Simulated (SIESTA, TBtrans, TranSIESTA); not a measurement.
# two Au(111) faces with their outer planes 3.7 Å apart: electron transport, part 2 of 4

How does two Au(111) faces with their outer planes 3.7 Å apart carry current as the voltage rises? The current runs along the third cell vector; the first and last atoms are layers of the leads.

SIESTA 5.4.2, TranSIESTA 5.4.2 and TBtrans 5.4.2; PBEsol, numerical atomic orbitals (SZP), PseudoDojo norm-conserving files converted to PSML; Green functions with half-infinite leads (the session's first sound run).

So far. Step 2 (Bulk run of the lead): SIESTA lists orbital radii in bohr. The longest on the lead's atoms, 6.08 bohr, is 3.22 Å, so two such orbitals overlap up to 6.44 Å; the nearest atoms of layers two apart are 9.78 Å apart. The projectors of the pseudopotentials let the Hamiltonian reach a little farther than the overlap. Step 3 (Self-consistent junction, 0 V): The open region is not held to a fixed charge; it ends 2.7e-4 electron over neutrality, which is small.

## Step 4: Transmission at zero bias

This step: PBEsol, numerical atomic orbitals (SZP), PseudoDojo norm-conserving files converted to PSML; open system by non-equilibrium Green functions (TBtrans 5.4.2).

With the Hamiltonian fixed, the transmission follows on an energy grid along the real axis; no further self-consistency is needed.

Input file TBT.fdf:

```
TS.Voltage 0 eV
%block TBT.k
  18 0 0 0.0
  0 18 0 0.0
  0 0 1 0.0
%endblock TBT.k
%block TBT.Contour.line
  from -1.02 eV to 1.02 eV
  delta 0.04 eV
  method mid-rule
%endblock TBT.Contour.line
TBT.T.Bulk true
TBT.DOS.Gf true
TBT.T.Eig 0
TBT.Elecs.Eta 0.0001 eV
%include DEV.fdf
```

Launch:

```console
OMP_NUM_THREADS=1 mpirun -n 4 tbtrans TBT.fdf > main.tbt0.out
```

The log of the run:

```text
[set-up: chosen lines alone; mixer, timer, moment and ruler lines and repeats of a warning are left out throughout]
                           *  WELCOME TO TBtrans  *
reinit: Reading from file TBT.fdf
reinit: System Label: DEV
tbt: Number of transport k-points = 164
tbt: Electronic temperature (reference)             =  300.0000 K
tbt: No applied bias
tbt:           >> Electrodes <<
tbt: >> Left
tbt:   Chemical shift                               =    0.000000 eV
tbt:   Electronic temperature                       =  300.000000 K
tbt:   Electrode self-energy imaginary Eta          =  0.1000E-03 eV
tbt: >> Right
tbt:   Chemical shift                               =    0.000000 eV
tbt:   Electronic temperature                       =  300.000000 K
tbt:   Electrode self-energy imaginary Eta          =  0.1000E-03 eV
ts:              >> TBtrans contour <<
 Left principal cell is perfect!
 Right principal cell is perfect!
Region (6): [A]-device
  [ 4 -- 9 ]
  [ 1 -- 3 ]
  [ 4 -- 5 ]
  [ 10 -- 12 ]
  [ 8 -- 9 ]
Region (4): [TRI] device region
tbt: [memory] sum of electrode and sparse: 1.875 MB
tbt: Estimated file size of DEV.TBT.nc: 5.081 MB
[...]
Currents (ensure entire Fermi function window):
Left -> Right, V [V] / I [A]:  0.00000     V /  0.00000     A
Left -> Right, V [V] / P [W]:  0.00000     V /  0.00000     W
```

Elapsed: 19 s, on 4 MPI ranks of Arm Neoverse V1, shared host; peak memory 0.17 GiB.

This step gave:

```yaml
transmission_at_the_fermi_level: 0.3187
open_channels_of_the_lead: 0.8053
conductance: 0.3186 G₀
conductance_per_area: 3.28e14 S/m²
thermopower: -1.971 μV/K
```

One spin. Table of transmission by energy, zero at the Fermi level:

energy (eV), transmission and a bar from the least value:
```
   -1.000      0.256 
   -0.920      0.261 #
   -0.880      0.264 ##
   -0.800      0.268 ###
   -0.720      0.274 #####
   -0.640      0.279 ######
   -0.600      0.283 #######
   -0.520      0.290 #########
   -0.440      0.297 ###########
   -0.360      0.304 #############
   -0.320      0.307 #############
   -0.280      0.310 ##############
   -0.240      0.296 ##########
   -0.160      0.304 #############
   -0.120      0.308 ##############
   -0.040      0.315 ################
    0.000      0.319 #################
    0.040      0.322 #################
    0.120      0.328 ###################
    0.160      0.332 ####################
    0.240      0.338 ######################
    0.320      0.342 #######################
    0.360      0.329 ###################
    0.440      0.335 #####################
    0.520      0.340 ######################
    0.560      0.341 ######################
    0.600      0.329 ###################
    0.640      0.331 ####################
    0.720      0.339 ######################
    0.800      0.347 ########################
    0.880      0.356 ##########################
    0.920      0.361 ############################
    1.000      0.370 ##############################
```

At the mean Fermi level; k in fractions of b1, b2. Transmission by k, the first 40 of 164 rows:

| k1 | k2 | weight | t |
| --- | --- | --- | --- |
| -0.4444 | 1.98e-17 | 0.006173 | 0.1643 |
| -0.3889 | -1.18e-17 | 0.006173 | 0.3503 |
| -0.3333 | 2.73e-17 | 0.006173 | 0.3921 |
| -0.2778 | 9.77e-18 | 0.006173 | 0.4503 |
| -0.2222 | 9.89e-18 | 0.006173 | 0.5476 |
| -0.1667 | 1.37e-17 | 0.006173 | 0.6957 |
| -0.1111 | 4.95e-18 | 0.006173 | 0.8979 |
| -0.05556 | 2.47e-18 | 0.006173 | 5.82e-9 |
| 0 | 0 | 0.003086 | 4.28e-10 |
| 0.5 | 1.93e-17 | 0.003086 | 0.1889 |
| -0.4444 | 0.05556 | 0.006173 | 0.1712 |
| -0.3889 | 0.05556 | 0.006173 | 0.2885 |
| -0.3333 | 0.05556 | 0.006173 | 0.3702 |
| -0.2778 | 0.05556 | 0.006173 | 0.4123 |
| -0.2222 | 0.05556 | 0.006173 | 0.483 |
| -0.1667 | 0.05556 | 0.006173 | 0.5972 |
| -0.1111 | 0.05556 | 0.006173 | 0.7609 |
| -0.05556 | 0.05556 | 0.006173 | 0.9555 |
| 0 | 0.05556 | 0.006173 | 5.82e-9 |
| 0.05556 | 0.05556 | 0.006173 | 5.82e-9 |
| 0.1111 | 0.05556 | 0.006173 | 0.9555 |
| 0.1667 | 0.05556 | 0.006173 | 0.7609 |
| 0.2222 | 0.05556 | 0.006173 | 0.5972 |
| 0.2778 | 0.05556 | 0.006173 | 0.483 |
| 0.3333 | 0.05556 | 0.006173 | 0.4123 |
| 0.3889 | 0.05556 | 0.006173 | 0.3702 |
| 0.4444 | 0.05556 | 0.006173 | 0.2885 |
| 0.5 | 0.05556 | 0.006173 | 0.1712 |
| -0.4444 | 0.1111 | 0.006173 | 4.54e-12 |
| -0.3889 | 0.1111 | 0.006173 | 0.108 |
| -0.3333 | 0.1111 | 0.006173 | 0.3189 |
| -0.2778 | 0.1111 | 0.006173 | 0.3829 |
| -0.2222 | 0.1111 | 0.006173 | 0.4245 |
| -0.1667 | 0.1111 | 0.006173 | 0.5006 |
| -0.1111 | 0.1111 | 0.006173 | 0.6157 |
| -0.05556 | 0.1111 | 0.006173 | 0.7609 |
| 0 | 0.1111 | 0.006173 | 0.8979 |
| 0.05556 | 0.1111 | 0.006173 | 0.9555 |
| 0.1111 | 0.1111 | 0.006173 | 0.8979 |
| 0.1667 | 0.1111 | 0.006173 | 0.7609 |

Mulliken DOS an atom, one spin over height of the atomic layer and energy from the Fermi level.

Ten even steps from '_' (0.081 states/eV) to '@' (0.245 states/eV), each cell a mean:
```
++==++++==++
**========**
++::====::++
..__----__..
..__----__..
....====....
....====....
__..====..__
__::====::__
..::====::..
::==++++==::
--++++++++--
##**++++**##
@@++====++@@
==..----..==
..__::::__..
____::::____
____::::____
____----____
....====....
..--++++--..
--++****++--
```
Columns: height of the atomic layer (Å) from 8.43 to 21.8 (not evenly spaced); rows upwards: energy from the Fermi level (eV) from -1 to 1.

One spin. Open channels of the lead against energy, zero at the Fermi level:

energy (eV), open channels of the lead and a bar from the least value:
```
   -1.000      0.669 
   -0.960      0.670 
   -0.880      0.670 
   -0.840      0.670 
   -0.800      0.670 
   -0.720      0.670 
   -0.680      0.676 #
   -0.640      0.676 #
   -0.560      0.712 ######
   -0.520      0.713 ######
   -0.440      0.713 ######
   -0.400      0.713 ######
   -0.360      0.750 ###########
   -0.280      0.823 ######################
   -0.240      0.805 ###################
   -0.200      0.805 ###################
   -0.120      0.805 ###################
   -0.080      0.805 ###################
   -0.040      0.805 ###################
    0.000      0.805 ###################
    0.040      0.805 ###################
    0.080      0.805 ###################
    0.120      0.805 ###################
    0.200      0.805 ###################
    0.240      0.805 ###################
    0.280      0.805 ###################
    0.360      0.805 ###################
    0.400      0.805 ###################
    0.440      0.805 ###################
    0.520      0.805 ###################
    0.560      0.805 ###################
    0.640      0.787 #################
    0.680      0.787 #################
    0.720      0.805 ###################
    0.800      0.879 ##############################
    0.840      0.879 ##############################
    0.880      0.879 ##############################
    0.960      0.879 ##############################
    1.000      0.879 ##############################
```

One spin; device region. Density of states, device against energy, zero at the Fermi level; read off at these points:

energy (eV), density of states, device (states/eV) and a bar from the least value:
```
   -1.000       1.09 ########################
   -0.960       0.94 #################
   -0.880       0.81 ###########
   -0.840       0.78 #########
   -0.800       0.73 #######
   -0.720       0.65 ###
   -0.680       0.63 ##
   -0.640       0.61 #
   -0.560       0.59 
   -0.520       0.62 #
   -0.440       0.63 ##
   -0.400       0.63 ##
   -0.360       0.70 #####
   -0.280       1.02 #####################
   -0.240       1.16 ############################
   -0.200       1.20 ##############################
   -0.120       1.09 #########################
   -0.080       1.02 #####################
   -0.040       0.96 ##################
    0.000       0.91 ###############
    0.040       0.86 #############
    0.080       0.82 ###########
    0.120       0.79 ##########
    0.200       0.75 ########
    0.240       0.73 #######
    0.280       0.72 ######
    0.360       0.69 ####
    0.400       0.70 #####
    0.440       0.70 #####
    0.520       0.71 ######
    0.560       0.72 ######
    0.640       0.67 ####
    0.680       0.66 ###
    0.720       0.69 #####
    0.800       0.96 ##################
    0.840       1.00 ####################
    0.880       1.02 #####################
    0.960       0.99 ###################
    1.000       0.96 ##################
```

The conductance is 0.319 G0. By hand: With G0 = 2e²/h = 77.48 µS, G = 0.319 × 77.48 µS = 24.7 µS, a resistance of 40.5 kΩ a cell. Mott's formula S = −(π²k²T/3e) d ln T/dE has the factor 7.33 µV/K × eV at 300 K; T(−0.05 eV) = 0.3143 and T(+0.05 eV) = 0.3228 give a slope of 0.269 per eV and S ≈ -1.97 µV/K, against -1.97 from the full integral. Per area that is a resistance of 0.00305 Ω µm², or 1.84 fΩ m² once the contact resistance of the lead's 0.8053 channels (thermal mean) is taken off.

(Part 2 of 4 ends here.)

[Logs are printed without paths, hosts, clocks, repeated set-up lines and the standing remarks that a program may print on its own settings, such as how far it seeks lower states.]

[Hosts, paths, dates, database ids (printed as entryN), source tags and the programs' standing remarks are cut or masked in the printed files.]

[The hand estimate by Mott's formula is printed only where it lies within 25 % of the full integral.]
